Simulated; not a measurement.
# The alpha-Ga2Se3 ferroelectric layer monolayer under a gate

Wanted: Fermi level and gate voltage of the alpha-Ga2Se3 ferroelectric layer monolayer as it is charged.

Calculated with an electronic-structure code; plane-wave DFT, PBE-D3(BJ), built-in PAW.

### 1. Starting point

The cell holds 5 atoms: 3 Se and 2 Ga. Cell: a = 3.840 Å, b = 3.840 Å, c = 44.170 Å, α = 90.0°, β = 90.0°, γ = 120.0°. Vacuum lies along c.

### 2. Relaxing the slab

The starting cell is a guess, so the in-plane lattice and the atoms are relaxed first, with the slab cut off from its images along the normal.

input.yaml

```yaml
crystal:
  lattice:
    - [3.84, 0.0, 0.0]
    - [-1.92, 3.3255375505, 0.0]
    - [0.0, 0.0, 44.1701484463]
  atoms:
    - { symbol: Se, position: [0.0, 0.0, 0.425626824] }
    - { symbol: Ga, position: [0.3333333333, 0.6666666667, 0.4536891258] }
    - { symbol: Se, position: [0.3333333333, 0.6666666667, 0.5084772595] }
    - { symbol: Ga, position: [0.6666666667, 0.3333333333, 0.5460735201] }
    - { symbol: Se, position: [0.0, 0.0, 0.574373176] }
  periodic: [true, true, false]
kpoints:
  mp_grid: { grid: [12, 12, 1] }
hamiltonian:
  xc: pbe
  dispersion: d3bj
scf:
  occupations: { method: fermi_dirac, width: 0.05 }
  convergence: { dr2_threshold: 1.0e-09 }
relax:
  f_tol: 0.004
  max_steps: 90
  cell: {}
output:
  write_potential: true
  write_density: true
  volumetric_format: npy
```

Started as:

```
dft run input.yaml --threads 4 --pin off --max-ram 16384MiB --backend cpu --events-out ev --progress --plain --runs-dir out
```

Numbers of over 12 decimals in the logs are rounded to 6 here.

The program printed:

```text
Warning: relax.cell: scf.convergence.dr2_threshold = 1e-9 eV is looser than the 1.82103044212e-10 eV advised for a relaxation that steers and ends on the stress (1e-10 eV for each atom of the cell: 5, times the square of relax.cell.stress_2d_tol = 0.05 N/m over 16.6 Å (the atoms' height at the walk's start and 5 Å past either face), 3.017e-2 GPa, over a crystal's default 0.05). What an SCF threshold leaves in a stress goes as its square root, and in the free energy as the threshold itself, and one threshold admits the most on a small cell: [figures from the program's tests cut] Set scf.convergence.dr2_threshold to 1.82103044212e-10 eV or tighter. [rest of the remark cut]
Engine: dft, aarch64-unknown-linux-gnu
Pseudopotentials: kind: paw
Pseudopotential: Se, paw, valence charge 16, recommended cutoff 420 eV (normal), Se.paw
Pseudopotential: Ga, paw, valence charge 13, recommended cutoff 420 eV (normal), Ga.paw
Functional definition: PBE
  parameter kappa = 0.804
  parameter beta = 0.066725
  exchange = pbe_x(kappa = kappa, mu = beta*pi^2/3)
  correlation = pbe_c(beta = beta)
Crystal: 5 atoms, lattice volume = 564.056 Å³
Basis set: ecut = 420 eV, 10983 PW (Γ), exchange–correlation on 54×54×600 points (8 copies of the dense FFT grid, shifted against one another)
Bands: 45, of which v1, the nominal top of the filled ones, is band 37 counted from 1 (36 counted from 0)
Symmetry: 6 space group operations
Space group: P3m1 (ITA 156), of the structure as read, at distance tolerance 8.3e-5 Å
k-points: 19 of 144 (time reversal used)
Non-local potential: Se, projectors of the file, l = 0: 2, l = 1: 2, l = 2: 3, l = 3: 1
Non-local potential: Ga, projectors of the file, l = 0: 2, l = 1: 2, l = 2: 3, l = 3: 1
PAW form: soft (Blöchl's): semilocal exchange-correlation on the pseudo side does not see the compensation charge
PAW one-centre angular grid: Se, 590 points (default); XC on 64 Gauss nodes
PAW one-centre angular grid: Ga, 590 points (default); XC on 64 Gauss nodes
Initial density: superposition of atomic densities (neutral atoms: chi_scale 0, normalization atom), corrected by the library's trained network
Initial wavefunctions: pseudopotential atomic-orbital guess
Functional: x = pbe(κ = 0.804, μ = 0.219515), c = pbe(β = 0.066725)
SCF iter   1: F=—  HF=-23977.003235 eV  |F-HF|=—  |Δ(HF+E_count)|=         —  Δρ=1.31e-3  dr2=1.71e-1  ethr=1.77e-3  ⟨swp⟩=11.4  Hψ=4167  notcnv=0  defer=19
preconditioner: auto → Resta (q_TF=auto, 1.945 Å⁻¹)  ε∞=1.5  [insulator: Δε(μ)=1.099 eV  Ē_g=14.081 eV  σ=0.050 eV  W_gap=1.00  n_scr=68 (ndim 8)  ℏωp=10.4 eV  f_vac=0.770  D(μ)=0.00/eV (n_scr^D=0)  ε∞_Penn≈1.5  vacuum switching on, ρ_ref=1.4e-2 e/Å³]
SCF iter   2: F=—  HF=-23977.101275 eV  |F-HF|=—  |Δ(HF+E_count)|=   9.80e-2  Δρ=3.51e-3  dr2=1.61e0  ethr=2.31e-4  ⟨swp⟩=4.8  Hψ=1798  notcnv=0  defer=42  recentre
SCF iter   3: F=—  HF=-23976.983212 eV  |F-HF|=—  |Δ(HF+E_count)|=   1.18e-1  Δρ=4.76e-4  dr2=1.52e-2  ethr=2.31e-4  ⟨swp⟩=4.4  Hψ=1371  notcnv=0  defer=42
SCF iter   4: F=—  HF=-23976.982336 eV  |F-HF|=—  |Δ(HF+E_count)|=   8.76e-4  Δρ=2.61e-4  dr2=5.71e-4  ethr=2.05e-5  ⟨swp⟩=2.0  Hψ=1115  notcnv=0  defer=40
SCF iter   5: F=—  HF=-23976.982851 eV  |F-HF|=—  |Δ(HF+E_count)|=   5.15e-4  Δρ=1.36e-4  dr2=2.59e-4  ethr=7.71e-7  ⟨swp⟩=3.1  Hψ=1708  notcnv=0  defer=40
SCF iter   6: F=—  HF=-23976.982984 eV  |F-HF|=—  |Δ(HF+E_count)|=   1.33e-4  Δρ=1.34e-4  dr2=1.52e-4  ethr=3.50e-7  ⟨swp⟩=2.6  Hψ=1385  notcnv=0  defer=40
SCF iter   7: F=—  HF=-23976.982948 eV  |F-HF|=—  |Δ(HF+E_count)|=   3.65e-5  Δρ=6.72e-5  dr2=8.17e-5  ethr=2.05e-7  ⟨swp⟩=2.2  Hψ=1236  notcnv=0  defer=40
SCF iter   8: F=—  HF=-23976.982952 eV  |F-HF|=—  |Δ(HF+E_count)|=   4.11e-6  Δρ=2.62e-5  dr2=1.02e-5  ethr=1.10e-7  ⟨swp⟩=2.0  Hψ=1171  notcnv=0  defer=40
SCF iter   9: F=—  HF=-23976.982947 eV  |F-HF|=—  |Δ(HF+E_count)|=   4.57e-6  Δρ=9.70e-6  dr2=1.10e-6  ethr=1.38e-8  ⟨swp⟩=2.3  Hψ=1299  notcnv=0  defer=40
SCF iter  10: F=—  HF=-23976.982929 eV  |F-HF|=—  |Δ(HF+E_count)|=   1.82e-5  Δρ=2.08e-6  dr2=6.91e-8  ethr=1.48e-9  ⟨swp⟩=2.8  Hψ=1558  notcnv=0  defer=41
SCF iter  11: F=—  HF=-23976.982929 eV  |F-HF|=—  |Δ(HF+E_count)|=   4.58e-9  Δρ=8.66e-7  dr2=3.23e-8  ethr=9.34e-11  ⟨swp⟩=2.8  Hψ=1336  notcnv=0  defer=41
SCF iter  12: F=—  HF=-23976.982929 eV  |F-HF|=—  |Δ(HF+E_count)|=   6.38e-9  Δρ=3.79e-7  dr2=6.80e-9  ethr=4.37e-11  ⟨swp⟩=2.2  Hψ=995  notcnv=0  defer=41
SCF iter  13: F=-23976.982929 eV  HF=-23976.982929 eV  |F-HF|=1.83e-9  |Δ(HF+E_count)|=  7.24e-10  Δρ=1.71e-7  dr2=1.82e-10  ethr=1.35e-12  ⟨swp⟩=8.3  Hψ=5755  notcnv=0
SCF 1 converged in 13 iterations: F = -23976.982929 eV  dr2 = 1.82e-10
  greatest PAW one-centre occupation: 1.000 electrons in one spin orbital (limit 2), on the Se atom at site 4 (counted from 0), in its partial waves of l = 2
relax step   1: F+E_penalty+E_count = -23976.98292912 eV  Δ(F+E_penalty+E_count) = +0.000e0 eV  max|allowed force component| = 7.779e-1 eV/Å  Δτ_max = 0.0000 Å  P = -2.502 N/m  Ω = 564.056 Å³  fix = [c, alpha, beta]  reactions: c -0.000 N/m  (13 SCF iters, accepted)
Crystal: 5 atoms, lattice volume = 558.676 Å³
Basis set: ecut = 420 eV, 10899 PW (Γ), exchange–correlation on 54×54×600 points (8 copies of the dense FFT grid, shifted against one another)
Initial density: handed on by an earlier stage of this run
Initial wavefunctions: those handed on with the density
iter 1 solved again at ethr=2.38e-4 eV; its pass at ethr=3.10e-3 eV (dr2=1.76e-1 eV) is discarded
SCF iter   1: F=—  HF=-23977.088744 eV  |F-HF|=—  |Δ(HF+E_count)|=         —  Δρ=5.30e-3  dr2=1.78e-1  ethr=2.38e-4  ⟨swp⟩=3.6  Hψ=4349  notcnv=0
preconditioner: auto → Resta (q_TF=auto, 1.948 Å⁻¹)  ε∞=1.5  [insulator: Δε(μ)=1.075 eV  Ē_g=14.338 eV  σ=0.050 eV  W_gap=1.00  n_scr=68 (ndim 8)  ℏωp=10.4 eV  f_vac=0.778  D(μ)=0.00/eV (n_scr^D=0)  ε∞_Penn≈1.5  vacuum switching on, ρ_ref=1.5e-2 e/Å³]
SCF iter   2: F=—  HF=-23977.153916 eV  |F-HF|=—  |Δ(HF+E_count)|=   6.52e-2  Δρ=3.81e-3  dr2=1.11e0  ethr=2.38e-4  ⟨swp⟩=5.1  Hψ=2374  notcnv=0  defer=48  recentre
preconditioner: auto → LDOS  [insulator: Δε(μ)=0.327 eV  Ē_g=14.097 eV  σ=0.050 eV  W_gap=0.86  n_scr=68 (ndim 8)  ℏωp=10.4 eV  f_vac=0.778  D(μ)=0.07/eV (n_scr^D=2)  ε∞_Penn≈1.5  β→1.0]
SCF iter   3: F=—  HF=-23977.078493 eV  |F-HF|=—  |Δ(HF+E_count)|=   7.54e-2  Δρ=3.84e-3  dr2=9.42e-2  ethr=2.38e-4  ⟨swp⟩=5.2  Hψ=1481  notcnv=0  defer=55
SCF iter   4: F=—  HF=-23977.070131 eV  |F-HF|=—  |Δ(HF+E_count)|=   8.36e-3  Δρ=1.30e-3  dr2=5.01e-3  ethr=1.27e-4  ⟨swp⟩=3.5  Hψ=1418  notcnv=0  defer=51
[...]
SCF iter   3: F=—  HF=-23977.089839 eV  |F-HF|=—  |Δ(HF+E_count)|=   6.48e-3  Δρ=1.15e-3  dr2=9.60e-3  ethr=2.46e-5  ⟨swp⟩=3.5  Hψ=1277  notcnv=0  defer=44
SCF iter   4: F=—  HF=-23977.088984 eV  |F-HF|=—  |Δ(HF+E_count)|=   8.55e-4  Δρ=6.76e-4  dr2=1.15e-3  ethr=1.30e-5  ⟨swp⟩=2.3  Hψ=971  notcnv=0  defer=42
SCF iter   5: F=—  HF=-23977.088965 eV  |F-HF|=—  |Δ(HF+E_count)|=   1.91e-5  Δρ=9.99e-5  dr2=4.80e-5  ethr=1.55e-6  ⟨swp⟩=2.9  Hψ=1358  notcnv=0  defer=42
SCF iter   6: F=—  HF=-23977.088980 eV  |F-HF|=—  |Δ(HF+E_count)|=   1.58e-5  Δρ=3.77e-5  dr2=7.34e-6  ethr=6.48e-8  ⟨swp⟩=2.4  Hψ=1488  notcnv=0  defer=42
SCF iter   7: F=—  HF=-23977.088981 eV  |F-HF|=—  |Δ(HF+E_count)|=   7.89e-7  Δρ=1.31e-5  dr2=6.43e-7  ethr=9.92e-9  ⟨swp⟩=2.8  Hψ=1603  notcnv=0  defer=42
SCF iter   8: F=—  HF=-23977.088962 eV  |F-HF|=—  |Δ(HF+E_count)|=   1.89e-5  Δρ=5.62e-6  dr2=1.12e-7  ethr=8.68e-10  ⟨swp⟩=2.8  Hψ=1448  notcnv=0  defer=43
SCF iter   9: F=—  HF=-23977.088962 eV  |F-HF|=—  |Δ(HF+E_count)|=   2.32e-8  Δρ=1.45e-6  dr2=9.65e-9  ethr=1.51e-10  ⟨swp⟩=2.8  Hψ=1403  notcnv=0  defer=43
SCF iter  10: F=-23977.088962 eV  HF=-23977.088962 eV  |F-HF|=1.34e-9  |Δ(HF+E_count)|=   4.51e-9  Δρ=3.70e-7  dr2=4.41e-10  ethr=1.35e-12  ⟨swp⟩=8.9  Hψ=6435  notcnv=0
SCF 3 converged in 10 iterations: F = -23977.088962 eV  dr2 = 4.41e-10
relax step   3: F+E_penalty+E_count = -23977.08896233 eV  Δ(F+E_penalty+E_count) = -1.941e-2 eV  max|allowed force component| = 1.443e-1 eV/Å  Δτ_max = 0.0608 Å  P = -0.343 N/m  Ω = 552.924 Å³  energy of the carried Pulay correction = +3.997e-4 eV  fix = [c, alpha, beta]  reactions: c -0.000 N/m  (10 SCF iters, accepted)
[...]
relax step   4: F+E_penalty+E_count = -23977.09065189 eV  Δ(F+E_penalty+E_count) = -1.690e-3 eV  max|allowed force component| = 5.495e-2 eV/Å  Δτ_max = 0.0052 Å  P = -0.132 N/m  Ω = 550.812 Å³  energy of the carried Pulay correction = +4.764e-4 eV  fix = [c, alpha, beta]  reactions: c -0.000 N/m  (9 SCF iters, accepted)
[...]
relax step   5: F+E_penalty+E_count = -23977.09097054 eV  Δ(F+E_penalty+E_count) = -3.186e-4 eV  max|allowed force component| = 2.247e-3 eV/Å  Δτ_max = 0.0038 Å  P = -0.011 N/m  Ω = 549.864 Å³  energy of the carried Pulay correction = +5.109e-4 eV  fix = [c, alpha, beta]  reactions: c -0.000 N/m  (8 SCF iters, accepted)
Initial wavefunctions: pseudopotential atomic-orbital guess (no wavefunctions were taken with the density)
iter 1 solved again at ethr=6.11e-7 eV; its pass at ethr=3.10e-3 eV (dr2=4.52e-4 eV) is discarded
SCF iter   1: F=—  HF=-23977.090419 eV  |F-HF|=—  |Δ(HF+E_count)|=         —  Δρ=1.16e-5  dr2=2.34e-7  ethr=6.11e-7  ⟨swp⟩=4.9  Hψ=7363  notcnv=0
eigensolver tolerance schedule: the retry pair's looser diagonalisation over-reported the residual by 1931.71 of it (diagonalisation noise at 0.62 of the residual, at the tolerance the schedule requests for it); recorded, not acted on — ethr = c·dr2/N_el stays at c = 1.0e-1
preconditioner: auto → Resta (q_TF=auto, 1.953 Å⁻¹)  ε∞=1.5  [insulator: Δε(μ)=1.041 eV  Ē_g=14.271 eV  σ=0.050 eV  W_gap=1.00  n_scr=56 (ndim 8)  ℏωp=10.5 eV  f_vac=0.774  D(μ)=0.00/eV (n_scr^D=0)  ε∞_Penn≈1.5  vacuum switching on, ρ_ref=1.5e-2 e/Å³]
SCF iter   2: F=—  HF=-23977.090416 eV  |F-HF|=—  |Δ(HF+E_count)|=   3.27e-6  Δρ=1.10e-5  dr2=3.01e-7  ethr=3.16e-10  ⟨swp⟩=4.3  Hψ=2549  notcnv=0
SCF iter   3: F=—  HF=-23977.090416 eV  |F-HF|=—  |Δ(HF+E_count)|=   8.27e-8  Δρ=2.48e-6  dr2=2.98e-7  ethr=3.16e-10  ⟨swp⟩=2.0  Hψ=1273  notcnv=0
SCF iter   4: F=—  HF=-23977.090416 eV  |F-HF|=—  |Δ(HF+E_count)|=   7.43e-8  Δρ=3.26e-6  dr2=1.25e-6  ethr=3.16e-10  ⟨swp⟩=3.6  Hψ=1404  notcnv=0  recentre
SCF iter   5: F=—  HF=-23977.090416 eV  |F-HF|=—  |Δ(HF+E_count)|=   1.01e-7  Δρ=1.17e-6  dr2=6.70e-8  ethr=3.16e-10  ⟨swp⟩=2.3  Hψ=1009  notcnv=0
SCF iter   6: F=—  HF=-23977.090416 eV  |F-HF|=—  |Δ(HF+E_count)|=   6.37e-9  Δρ=3.29e-7  dr2=3.66e-9  ethr=9.06e-11  ⟨swp⟩=1.9  Hψ=1058  notcnv=0
SCF iter   7: F=-23977.090416 eV  HF=-23977.090416 eV  |F-HF|=4.58e-10  |Δ(HF+E_count)|=  2.00e-10  Δρ=1.25e-7  dr2=7.61e-11  ethr=1.35e-12  ⟨swp⟩=11.2  Hψ=6758  notcnv=0
SCF 6 converged in 7 iterations: F = -23977.090416 eV  dr2 = 7.61e-11
relax step   6: F+E_penalty+E_count = -23977.09041605 eV  Δ(F+E_penalty+E_count) = +5.545e-4 eV  max|allowed force component| = 2.252e-3 eV/Å  Δτ_max = 0.0000 Å  P = -0.009 N/m  Ω = 549.864 Å³  fix = [c, alpha, beta]  reactions: c -0.000 N/m  stress off target by 8.75e-3 N/m on what of the cell is left free  SCF on the basis re-selected at this cell (its energy is not comparable with the rows above)  (7 SCF iters)
basis re-selected at this cell: Δ(F+E_penalty+E_count) = +5.545e-4 eV, ΔP = +0.002 N/m vs the last step (what re-selecting the basis moved, of the pressure what is left beyond the Pulay correction that the steps carried, after the strain that the cell walked since its last selection, with what the two solves' SCF thresholds leave and, on support functions, any second-order correction that the steps lacked; it is no m [...]
SCF converged after 7 iterations
Free energy (F): -23977.090416 eV
Harris-Foulkes:  -23977.090416 eV  (|F-HF|=4.58e-10)
Internal energy: -23977.090414 eV  (E = F + TS)
E sigma→0 (E₀):  -23977.090415 eV
Entropy (-TS):   -0.000002 eV (-0.000 meV/atom)
Fermi energy:    -4.854022 eV
--- Per-component energies (eV) ---
  E_band       = -2243.459047
  E_kinetic    = 586.316656
  E_local      = -339365.676970  (includes V_loc(G=0)·N_el)
  E_nonlocal   = -934.066144
  E_hartree    = 169026.144071
  E_xc         = -449.361292
  E_vxc        = -408.726321  (∫ρ·V_xc dr)
  E_paw        = -9716.197551  (= ΣΔE_a)
  E_vpaw       = -173.593498  (= ΣTr[D̂ρ^β])
  E_aug_tail   = -0.002021  (compensation charges beyond the density's cutoff)
  E_ewald      = 156877.042754
  E_disp       = -1.289918  (pairwise vdW)
  E_smearing   = -0.000002  (= −TS)
  E_closure    = 0.000000  (closes the sum)
  Σ components = -23977.090416   (vs F -23977.090416, Δ=0.00e0)
--- Forces (eV/Å), atoms counted from 1 ---
  atom   1  Se     0.00000000    -0.00000000    -0.00112567
  atom   2  Ga     0.00000000     0.00000000     0.00039726
  atom   3  Se    -0.00000000    -0.00000000     0.00225244
  atom   4  Ga     0.00000000     0.00000000    -0.00207007
  atom   5  Se     0.00000000     0.00000000     0.00054737
  max |Σ_I F_I| component: 1.33e-6 eV/Å
--- 2D stress c σ (N/m, compression-positive) ---
       -0.008754      -0.000000      -0.000000
       -0.000000      -0.008754      -0.000000
       -0.000000      -0.000000      -0.000000
  P = ½ c Tr σ = -0.0088 N/m
--- Band table (eV; the first three rows and the last of 19) ---
  k-point 0: bands = [... 33 lower, -5.7664, -5.7664, -5.6291, -5.6291, -4.3844, -3.3758, -1.7056, -1.0227, ... 4 higher]
  k-point 1: bands = [... 33 lower, -6.3990, -6.0724, -5.8467, -5.4713, -3.9346, -2.9691, -1.4289, -1.2405, ... 4 higher]
  k-point 2: bands = [... 33 lower, -6.7698, -6.5037, -6.3440, -5.4258, -3.4384, -2.6917, -1.7036, -0.8527, ... 4 higher]
  k-point 18: bands = [... 33 lower, -8.2739, -7.9020, -7.4739, -5.9686, -3.4721, -2.9219, -1.2953, -0.4149, ... 4 higher]
  the weakly bound empty levels are not read free of the cell's end (no_gap_told)
--- Relaxed structure (5 steps of the walk, 5 accepted, 1 SCFs on fresh bases) ---
  F+E_penalty+E_count = -23977.09041605 eV   max|allowed force component| = 2.252e-3 eV/Å   (the final SCF, on the basis selected at the relaxed cell)
  cell:  # Å, volume = 549.8645 Å³
    - [3.791387, 0.0, 0]
    - [-1.895693, 3.283437, 0]
    - [0, 0, 44.1701484463]
  atoms:
    - { symbol: Se, position: [-1.0057307056529377e-17, -3.3306690739077814e-17, 0.428845] }
    - { symbol: Ga, position: [0.333333, 0.666667, 0.454971] }
    - { symbol: Se, position: [0.333333, 0.666667, 0.507990] }
    - { symbol: Ga, position: [0.666667, 0.333333, 0.544022] }
    - { symbol: Se, position: [-1.769615095615449e-17, -3.330669073907782e-17, 0.572411] }
```

Run time: 80 s. Hardware: 4 threads of Arm Neoverse V1, shared host; peak memory 1.1 GiB.

Relaxation path:

```tsv
step	energy less that of the first step (eV)	largest force component (eV/Å)	volume (Å³)
1	0.0000	0.7779	564.06
2	-0.0866	0.4446	558.68
3	-0.1060	0.1443	552.92
4	-0.1077	0.0549	550.81
5	-0.1080	0.0022	549.86
6*	-0.1075	0.0023	549.86
```

Relaxation steps marked * repeat the geometry before them on a plane-wave basis chosen anew for their cell, so energy and pressure can jump there.

The run keeps the 6 symmetry operations that it works with, so distortions that break them were not tested.

```tsv
cell as run	before	after	change
a (Å)	3.840	3.791	-1.3 %
b (Å)	3.840	3.791	-1.3 %
```

The atoms that moved most (Å, along periodic axes as changes of fractional coordinates times the final cell, across vacuum about the mean position):

```tsv
atom	dx	dy	dz	length
Se1	0.000	0.000	0.142	0.142
Ga4	0.000	0.000	-0.091	0.091
Se5	0.000	0.000	-0.087	0.087
Ga2	0.000	0.000	0.057	0.057
Se3	0.000	0.000	-0.022	0.022
```

The relaxed structure:

```xyz
5
Lattice="3.7914 0.0000 0.0000 -1.8957 3.2834 0.0000 0.0000 0.0000 44.1701" Properties=species:S:1:pos:R:3
Se    0.0000    0.0000   18.9422
Ga    0.0000    2.1890   20.0961
Se    0.0000    2.1890   22.4380
Ga    1.8957    1.0945   24.0295
Se    0.0000    0.0000   25.2835
```

The lattice constant a goes from 3.840 to 3.791 Å.

(Continued in part 2 of 3.)

[Logs are printed without paths, hosts, clocks, repeated set-up lines and the standing remarks that a program may print on its own settings, such as how far it seeks lower states.]

[Hosts, paths, dates, database ids (printed as entryN), source tags and the programs' standing remarks are cut or masked in the printed files.]

[Maps of the electrostatic potential energy from the program leave out the sawtooth potential of an applied field or a dipole correction, so their vacuum need not be flat; planar profiles and work functions include it.]
